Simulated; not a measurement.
# GeCl2 (model cell, started as rutile): following an unstable mode

Aim: this structure of GeCl2 (model cell, started as rutile) is to be tested for unstable modes, and one is followed downhill.

Main program and level: unnamed code; DFT r2SCAN, scalar-relativistic, plane waves, PAW.

Report form: the programs' logs are mostly left out.

The structure was built from a prototype and need not be the compound's stable phase.

## Step 1: The starting structure

It takes space group P4_2/mnm (No. 136, tetragonal). Conventional cell: a = 6.321 Å, b = 6.321 Å, c = 3.945 Å, α = 90.00°, β = 90.00°, γ = 90.00°. Ge has 6 Cl at 2.67 Å nearest. Nearest to Cl lie 3 Ge at 2.67 Å. Farther neighbours and most contacts between anions are not listed.

## Step 2: Response at finite wavevector

The cell comes from relaxations at this level that are not shown. The mesh has a single point along some directions, so zone-edge points there are not solved. Linear response on a 1×1×2 q mesh gives force constants as far as a supercell of that size would, and the tensors from the zone-centre run are typed in so that the long-range dipole term is interpolated apart.

The input, input.yaml:

```yaml
crystal:
  lattice:
    - [6.3207850091, 0.0, 0.0]
    - [0.0, 6.3207850091, 0.0]
    - [0.0, 0.0, 3.9452370847]
  atoms:
    - { symbol: Ge, position: [0.0, 0.0, 0.0] }
    - { symbol: Ge, position: [0.5, 0.5, 0.5] }
    - { symbol: Cl, position: [0.2986439101, 0.2986439101, 0.0] }
    - { symbol: Cl, position: [0.7013560899, 0.7013560899, 0.0] }
    - { symbol: Cl, position: [0.7986439101, 0.2013560899, 0.5] }
    - { symbol: Cl, position: [0.2013560899, 0.7986439101, 0.5] }
kpoints:
  mp_grid: { grid: [4, 4, 8] }
hamiltonian:
  xc: r2scan
scf:
  occupations: { method: fixed }
output:
  eigenvalues: true
phonons:
  method: dfpt
  qmesh: [1, 1, 2]
  temperatures: { t_max: 1000, t_step: 50 }
  qpath:
    path:
      - [[0.0, 0.0, 0.0], [0.0, 0.5, 0.0], [0.5, 0.5, 0.0], [0.0, 0.0, 0.0], [0.0, 0.0, 0.5], [0.0, 0.5, 0.5], [0.5, 0.5, 0.5], [0.0, 0.0, 0.5]]
      - [[0.0, 0.5, 0.0], [0.0, 0.5, 0.5]]
      - [[0.5, 0.5, 0.0], [0.5, 0.5, 0.5]]
    npoints: 10
  non_analytic_term:
    high_frequency_dielectric_tensor: [[5.5075, 0.0, 0.0], [0.0, 5.5075, 0.0], [0.0, 0.0, 5.1782]]
    born_effective_charges:
      - { species: Ge, tensor: [[4.0385, 0.7144, 0.0], [0.7144, 4.0385, 0.0], [0.0, 0.0, 4.1972]] }
      - { species: Ge, tensor: [[4.0385, -0.7144, 0.0], [-0.7144, 4.0385, 0.0], [0.0, 0.0, 4.1972]] }
      - { species: Cl, tensor: [[-2.0193, -1.7481, 0.0], [-1.7481, -2.0193, 0.0], [0.0, 0.0, -2.0986]] }
      - { species: Cl, tensor: [[-2.0193, -1.7481, 0.0], [-1.7481, -2.0193, 0.0], [0.0, 0.0, -2.0986]] }
      - { species: Cl, tensor: [[-2.0193, 1.7481, 0.0], [1.7481, -2.0193, 0.0], [0.0, 0.0, -2.0986]] }
      - { species: Cl, tensor: [[-2.0193, 1.7481, 0.0], [1.7481, -2.0193, 0.0], [0.0, 0.0, -2.0986]] }
    source: "zone-centre run at this cell"
```

On the command line:

```console
dft run input.yaml --threads 8 --pin off --max-ram 14336MiB --backend cpu --events-out ev --progress --plain --runs-dir out
```

The job ended after 4.8 min (8 threads of Arm Neoverse N1, shared host; peak memory 3.6 GiB).

This step gave:

| Item | Value |
| --- | --- |
| gap on the k-mesh | 2.197 eV |
| volume per atom | 26.27 Å³ |
| sum-rule residual before enforcement | 1.31e-4 eV/Å² |
| point group | 4/mmm |
| highest optical mode at the zone centre (no LO-TO term) | 246.9 cm⁻¹ |
| lowest optical zone-centre mode | -100.9 cm⁻¹ |
| lowest mode on the q mesh (acoustic modes at Γ apart) | -104.7 cm⁻¹ |
| highest frequency at a solved wavevector (no LO-TO term at Γ) | 246.9 cm⁻¹ |

Frequencies (cm⁻¹) solved at each irreducible wavevector; negative means imaginary. Frequencies by wavevector, by row:

```
q in reciprocal lattice units  star  mode 1  mode 2  mode 3  mode 4  mode 16  mode 17  mode 18
                        0 0 0     1  -100.9  -100.9   -98.5   -19.1    177.7    199.1    246.9
                     0 0 -0.5     1  -104.7  -104.7    64.2    64.2    141.8    209.6    209.6
```

Symmetry leaves 2 wavevectors to solve. The lowest mode among them, the acoustic zeros apart, lies at q = (0, 0, -0.5) and is imaginary, 104.7i cm⁻¹, so the energy falls along it.

## Step 3: The mode frozen in, largest atomic shift 0 Å

The mode followed lies at Γ with frequency 100.9i cm⁻¹ and is 2-fold degenerate, one of the unstable modes though not the softest. At small amplitude the distorted cell has space group no. 6 by a symmetry search on the positions. The undistorted cell that holds it gives the zero of energy on the same k mesh.

input.yaml, the sections that differ from step 2:

```yaml
scf:
  occupations: { method: gaussian, width: 0.02 }
output:
  forces: true
  stress: true
  eigenvalues: true
# crystal, kpoints, hamiltonian: as in step 2
# phonons: removed
```

The job ended after 4.6 s (8 threads; peak memory 0.99 GiB; 33 s of CPU time).

Numbers from this step:

```
pressure                         : 0.001656 GPa
energy from the undistorted cell : 0 meV/atom
```

At this level the gap is 2.20 eV on the k-mesh of the self-consistent run, which can miss the band edges.

## Step 4: The mode frozen in, largest atomic shift 0.14 Å

The atoms are moved along the unstable eigenvector, the largest shift by 0.14 Å, with the cell fixed.

input.yaml, the sections that differ from step 3:

```yaml
crystal:
  lattice:
    - [6.3207850091, 0.0, 0.0]
    - [0.0, 6.3207850091, 0.0]
    - [0.0, 0.0, 3.9452370847]
  atoms:
    - { symbol: Ge, position: [0.0114593872, 0.0068370843, 0.0] }
    - { symbol: Ge, position: [0.5131577743, 0.4905896233, 0.5] }
    - { symbol: Cl, position: [0.2876702308, 0.2843186011, 0.0] }
    - { symbol: Cl, position: [0.6903824107, 0.6870307809, 0.0] }
    - { symbol: Cl, position: [0.7843997552, 0.2183174811, 0.5] }
    - { symbol: Cl, position: [0.187111935, 0.8156053012, 0.5] }
# kpoints, hamiltonian, scf, output: as in step 3
```

Elapsed: 10 s, on 8 threads; peak memory 0.9 GiB; 77 s of CPU time.

This step gave:

```yaml
pressure: 0.9573 GPa
gap_on_the_k_mesh: 2.358 eV
energy_from_the_undistorted_cell: -7.36 meV/atom
```

The energy, extrapolated to zero smearing, is -7.36 meV/atom against the undistorted cell.

The run ends at a pressure of 0.96 GPa, with forces up to 0.14 eV/Å.

## Step 5: Energy along the mode, all amplitudes (two of the runs are shown above)

An imaginary frequency means negative curvature, so the energy should fall and then rise again as anharmonic terms take over.

Numbers from this step:

| Property | Result |
| --- | --- |
| depth at the lowest point sampled | 7.36 meV/atom |
| largest atomic shift at that point | 0.14 Å |

Energy from the parent against largest atomic shift:

```csv
largest atomic shift (Å),energy from the parent (meV/atom)
0.000,0
0.040,-0.888
0.080,-3.24
0.140,-7.36
0.220,-4.59
0.320,44.0
```

Displacement at unit largest shift by atom:

```
atom  x (Å)  y (Å)  z (Å)  size
 Ge1   0.52   0.31   0.00  0.60
 Ge2   0.59  -0.42   0.00  0.73
 Cl3  -0.49  -0.65   0.00  0.81
 Cl4  -0.49  -0.65   0.00  0.81
 Cl5  -0.64   0.77   0.00  1.00
 Cl6  -0.64   0.77   0.00  1.00
```

The lowest of the steps tried is at 0.14 Å, 7.36 meV/atom below the parent; the bottom of the well need not coincide with a step.

## Step 6: Relaxation from the frozen mode

Starting from the lowest point found, all atoms and the cell are let go, so that strain and other modes of the same symmetry can join in.

input.yaml: that of step 4 with these lines changed.

```diff
@@ -17,3 +17,3 @@
 scf:
-  occupations: { method: gaussian, width: 0.02 }
+  occupations: { method: fixed }
 output:
@@ -22 +22,6 @@
   eigenvalues: true
+relax:
+  adjacent_minimum: "off"
+  f_tol: 0.002
+  max_steps: 120
+  cell: { stress_tol: 0.03 }
```

Elapsed: 3.5 min, on 8 threads; peak memory 1.1 GiB; 27 min of CPU time.

The steps of the relaxation:

```csv
step,energy less that of the first step (eV),largest force component (eV/Å),pressure (GPa),volume (Å³)
1,0.0000,0.1008,0.96,157.62
2,-0.0296,0.2043,-0.25,164.12
3,-0.0507,0.2216,-0.35,167.35
4,-0.0656,0.5315,0.92,177.19
5,-0.1093,0.1718,-0.30,178.83
6,-0.1255,0.2068,-0.48,180.38
7,-0.1370,0.1475,-0.47,180.62
8,-0.1400,0.2005,0.30,177.96
9,-0.1466,0.0212,0.02,175.98
10,-0.1465,0.0582,0.02,175.49
11,-0.1473,0.0122,0.01,175.61
12,-0.1480,0.0308,0.04,174.32
13,-0.1475,0.0450,0.00,173.64
14,-0.1481,0.0118,-0.08,175.26
15,-0.1483,0.0050,0.00,174.67
16,-0.1483,0.0015,0.00,174.49
17*,-0.1509,0.0016,0.00,174.49
```

Relaxation steps marked * repeat the geometry before them on a plane-wave basis chosen anew for their cell, so energy and pressure can jump there. Relaxation steps 10, 13 were tried and not accepted.

The run keeps the 2 symmetry operations that it works with, so distortions that break them were not tested.

| cell as run | before | after | change |
| --- | --- | --- | --- |
| a (Å) | 6.321 | 6.645 | +5.1 % |
| b (Å) | 6.321 | 6.882 | +8.9 % |
| c (Å) | 3.945 | 3.816 | -3.3 % |
| volume (Å³/atom) | 26.27 | 29.08 | +10.7 % |

The atoms that moved most (Å, as changes of fractional coordinates times the final cell):

```csv
atom,dx,dy,dz,length
Cl6,0.309,0.456,0.000,0.551
Cl4,0.287,-0.468,0.000,0.549
Cl3,-0.476,0.188,0.000,0.512
Cl5,-0.454,-0.200,0.000,0.497
Ge1,0.173,0.143,0.000,0.225
Ge2,0.162,-0.119,0.000,0.201
```

This step gave:

```
pressure          : -0.001745 GPa
gap on the k-mesh : 2.670 eV
volume per atom   : 29.08 Å³
```

The distorted start has space group Pm; the relaxation ends in Pmn2_1.

## Step 7: The new phase in its own primitive cell

The relaxed structure is symmetrised, reduced to its primitive cell and relaxed tightly, as its phonons need.

The input, input.yaml:

```yaml
crystal:
  lattice:
    - [3.8157138705, 0.0, 0.0]
    - [0.0, 6.8819418847, 0.0]
    - [0.0, 0.0, 6.644983588]
  atoms:
    - { symbol: Ge, position: [0.0, 0.722807682, 0.0374984421] }
    - { symbol: Ge, position: [0.5, 0.277192318, 0.5374984421] }
    - { symbol: Cl, position: [0.0, 0.4387960091, 0.2160241743] }
    - { symbol: Cl, position: [0.0, 0.131466156, 0.7335921091] }
    - { symbol: Cl, position: [0.5, 0.5612039909, 0.7160241743] }
    - { symbol: Cl, position: [0.5, 0.868533844, 0.2335921091] }
kpoints:
  mp_grid: { grid: [6, 4, 4] }
hamiltonian:
  xc: r2scan
scf:
  occupations: { method: fixed }
output:
  forces: true
  stress: true
  eigenvalues: true
relax:
  adjacent_minimum: "off"
  f_tol: 0.001
  max_steps: 60
  cell: { stress_tol: 0.01 }
```

Elapsed: 30 s, on 8 threads; peak memory 1 GiB; 3.9 min of CPU time.

Little changed from the start: no atom moved by 0.005 Å and no cell edge by 0.1 %.

Numbers from this step:

| Property | Result |
| --- | --- |
| pressure | 4.44e-4 GPa |
| gap on the k-mesh | 2.663 eV |
| direct gap on mesh | 2.741 eV |

The largest force component left is 0.18 meV/Å and the pressure is 0.000 GPa, within the tolerances set. The cell now holds 29.08 Å³/atom.

## Step 8: Modes of the new phase, k-mesh 6×4×4

A relaxed structure may still be a saddle point, so its zone-centre modes are computed. The response to a homogeneous field gives the Born charges and the dielectric tensor.

The input, input.yaml:

```yaml
crystal:
  lattice:
    - [3.8159761611, 0.0, 0.0]
    - [0.0, 6.881826485, 0.0]
    - [0.0, 0.0, 6.6451126837]
  atoms:
    - { symbol: Ge, position: [0.0, 0.7227948612, 0.0375419642] }
    - { symbol: Ge, position: [0.5, 0.2772051388, 0.5375419642] }
    - { symbol: Cl, position: [0.0, 0.4387695179, 0.2160552484] }
    - { symbol: Cl, position: [0.0, 0.1314693866, 0.7335175129] }
    - { symbol: Cl, position: [0.5, 0.5612304821, 0.7160552484] }
    - { symbol: Cl, position: [0.5, 0.8685306134, 0.2335175129] }
kpoints:
  mp_grid: { grid: [6, 4, 4] }
hamiltonian:
  xc: r2scan
scf:
  occupations: { method: fixed }
output:
  eigenvalues: true
phonons:
  method: dfpt
  dielectric: true
  rigid_motions: translations
```

Elapsed: 8.5 min, on 8 threads; peak memory 4.1 GiB.

Numbers from this step:

* sum-rule residual before enforcement: 0.001028 eV/Å²
* miss of the charge sum rule: 0.008405 e
* estimated error of the dielectric tensor: 0.01619
* estimated error of the Born charges: 0.01889 e
* point group: mm2
* highest optical mode at the zone centre (no LO-TO term): 320.0 cm⁻¹
* lowest optical zone-centre mode: 43.18 cm⁻¹
* mean high-frequency dielectric constant: 3.785
* largest Born charge (third of the trace): 2.762 e
* mean static dielectric constant: 13.04
* top of the zone-centre spectrum with the field: 348.6 cm⁻¹

Without the LO-TO term. Patterns of degenerate modes are one choice out of their space. The modes at Γ (shares of kinetic energy by element, %):

```csv
mode,frequency (cm⁻¹),symmetry,Ge %,Cl %
1,0.0,acoustic,51,49
2,0.0,acoustic,51,49
3,0.0,acoustic,51,49
4,43.2,B2,23,77
5,45.3,A2,90,10
6,49.2,A1,10,90
7,76.8,A2,1,99
8,90.7,A1,49,51
9,95.2,B1,49,51
10,99.9,B2,38,62
11,111.3,A2,10,90
12,115.9,B1,0,100
13,123.8,A1,19,81
14,141.0,B2,21,79
15,226.4,B2,37,63
16,239.3,A1,31,69
17,269.9,A1,41,59
18,320.0,B2,30,70
```

Displacements in mode 4 (43.2 cm⁻¹), the largest set to 1:
```
Ge1  0.00  0.32  0.37
Ge2  0.00  0.32 -0.37
Cl3  0.00 -0.20 -0.60
Cl4  0.00 -0.46 -1.00
Cl5  0.00 -0.20  0.60
Cl6  0.00 -0.46  1.00
```

Displacements in mode 13 (123.8 cm⁻¹), the largest set to 1:
```
Ge1  0.00  0.19 -0.42
Ge2  0.00 -0.19 -0.42
Cl3  0.00  0.70  0.46
Cl4  0.00  1.00  0.39
Cl5  0.00 -0.70  0.46
Cl6  0.00 -1.00  0.39
```

Optical modes at the zone centre, without and with the macroscopic field of the longitudinal modes; each column is sorted by frequency, so a row need not hold one and the same mode. Modes with and without the field, by row:

| rank among optical modes | no field (cm⁻¹) | q along (1, 0, 0) (cm⁻¹) | q along (0, 1, 0) (cm⁻¹) | q along (0, 0, 1) (cm⁻¹) |
| --- | --- | --- | --- | --- |
| 1 | 43.2 | 43.2 | 43.3 | 43.2 |
| 2 | 45.3 | 45.3 | 45.3 | 45.3 |
| 3 | 49.2 | 49.2 | 49.2 | 50.6 |
| 4 | 76.8 | 76.8 | 76.8 | 76.8 |
| 5 | 90.7 | 90.7 | 90.7 | 95.2 |
| 6 | 95.2 | 99.9 | 95.2 | 99.9 |
| 7 | 99.9 | 111.3 | 101.1 | 100.3 |
| 8 | 111.3 | 112.3 | 111.3 | 111.3 |
| 9 | 115.9 | 123.8 | 115.9 | 115.9 |
| 10 | 123.8 | 141 | 123.8 | 126.9 |
| 11 | 141 | 226.4 | 142.9 | 141 |
| 12 | 226.4 | 239.3 | 239.3 | 226.4 |
| 13 | 239.3 | 244 | 259.8 | 256.7 |
| 14 | 269.9 | 269.9 | 269.9 | 315.1 |
| 15 | 320 | 320 | 348.6 | 320 |

Born charge (rows field, columns displacement) (e), principal values of the symmetric part by kind of site:

```csv
atom,atoms with these values,low,middle,high,mean
Ge1,2,2.25,2.67,3.37,2.76
Cl3,2,-2.88,-0.77,-0.30,-1.32
Cl4,2,-2.60,-1.49,-0.25,-1.45
```

In full for Cl3:

```
-0.77  0.00  0.00
 0.00 -1.57  1.14
 0.00  1.44 -1.61
```

High-frequency dielectric tensor:

```
4.12 0.00 0.00
0.00 3.56 0.00
0.00 0.00 3.67
```

Static dielectric tensor (ions relaxed, fixed cell):

```
25.38  0.00  0.00
 0.00  5.89  0.00
 0.00  0.00  7.84
```

Transverse modes. Infrared lines, with heights relative to the strongest:

```csv
position (cm⁻¹),label,relative intensity
43,B2,0.0
45,A2,0.0
49,A1,0.7
77,A2,0.0
91,A1,7.2
95,B1,100
100,B2,0.9
111,A2,0.0
116,B1,22
124,A1,2.2
141,B2,2.0
226,B2,46
239,A1,48
270,A1,25
320,B2,27
```

Before it was imposed, the acoustic sum rule was missed by 0.0010 eV/Å² and the charge sum rule by 0.0084 e. Small misses are needed for a sound result but don't prove that mesh and cutoff are converged. The lowest optical mode is real, 43.2 cm⁻¹.

## Step 9: The phases reached

The phases reached along the modes that were followed are set side by side.

Energies are those of the first relaxation, on the mesh of the frozen mode; space group, volume and gap are those of the last relaxation. Phases, by row:

```
             mode frozen in  space group  energy from parent (meV/atom)  volume (Å³/atom)  gap on mesh (eV)  lowest zone-centre optical mode (cm⁻¹)  largest shift (Å)
                     parent     P4_2/mnm                              0             26.27             2.197                                       –                  –
q = (0, 0, -0.5), 105i cm⁻¹         Cmcm                         -18.13             27.59             2.273                                       –              0.383
q = (0, 0, -0.5), 105i cm⁻¹     P4_12_12                         -52.41             29.55             3.086                                       –              0.591
q = (0, 0, -0.5), 105i cm⁻¹     P4_32_12                         -52.41             29.55             3.086                                       –              0.591
   q = (0, 0, 0), 101i cm⁻¹       Pmn2_1                          -32.5             29.08             2.661                                    43.2              0.617
   q = (0, 0, 0), 101i cm⁻¹         Amm2                          -9.32             27.46             2.269                                  -113.3              0.247
   q = (0, 0, 0), 101i cm⁻¹       Pmn2_1                          -32.5             29.08             2.663                                    43.2               0.62
```

## Step 10: What came out

| Item | Value |
| --- | --- |
| unstable mode of the parent | q = (0, 0, 0), 101i cm⁻¹ |
| depth at the lowest point sampled | 7.36 meV/atom |
| largest atomic shift at that point | 0.14 Å |
| space group reached (within 0.01 Å) | Pmn2_1 |
| energy gained over the parent (first relaxation, on the mesh of the frozen mode) | 32.5 meV/atom |
| volume per atom, phase reached | 29.1 Å³ |
| gap on the k-mesh, phase reached | 2.66 eV |
| lowest optical zone-centre mode, phase reached | 43.2 cm⁻¹ |
| highest optical mode at the zone centre (no LO-TO term), phase reached | 320 cm⁻¹ |

**Reading.** Along this mode the structure falls into Pmn2_1, 32.5 meV/atom below the parent. At the parent's cell the well is 7.36 meV/atom deep on the steps tried, with its lowest point at a shift of 0.14 Å. Relaxing atoms and cell changes the gain by +25.14 meV/atom against the lowest step (energies at zero smearing). Most of the total comes from this relaxation. The new phase has no imaginary mode at the zone centre of its cell; other wavevectors were not checked. Of the 6 patterns followed to their end from this parent, this one ends 19.9 meV/atom above the lowest, P4_12_12. Each path keeps the symmetry of its pattern, so a lower phase may lie along a pattern not tried. The q mesh is too sparse to interpolate, so only the solved wavevectors are given. The program warns that the interpolation holds no quadrupole term, so branches close to Γ can be off in this crystal. The starting cell was built on a prototype and not taken from a measurement, so the phase need not exist.

[Logs are printed without paths, hosts, clocks, repeated set-up lines and the standing remarks that a program may print on its own settings, such as how far it seeks lower states.]

[Hosts, paths, dates, database ids (printed as entryN), source tags and the programs' standing remarks are cut or masked in the printed files.]
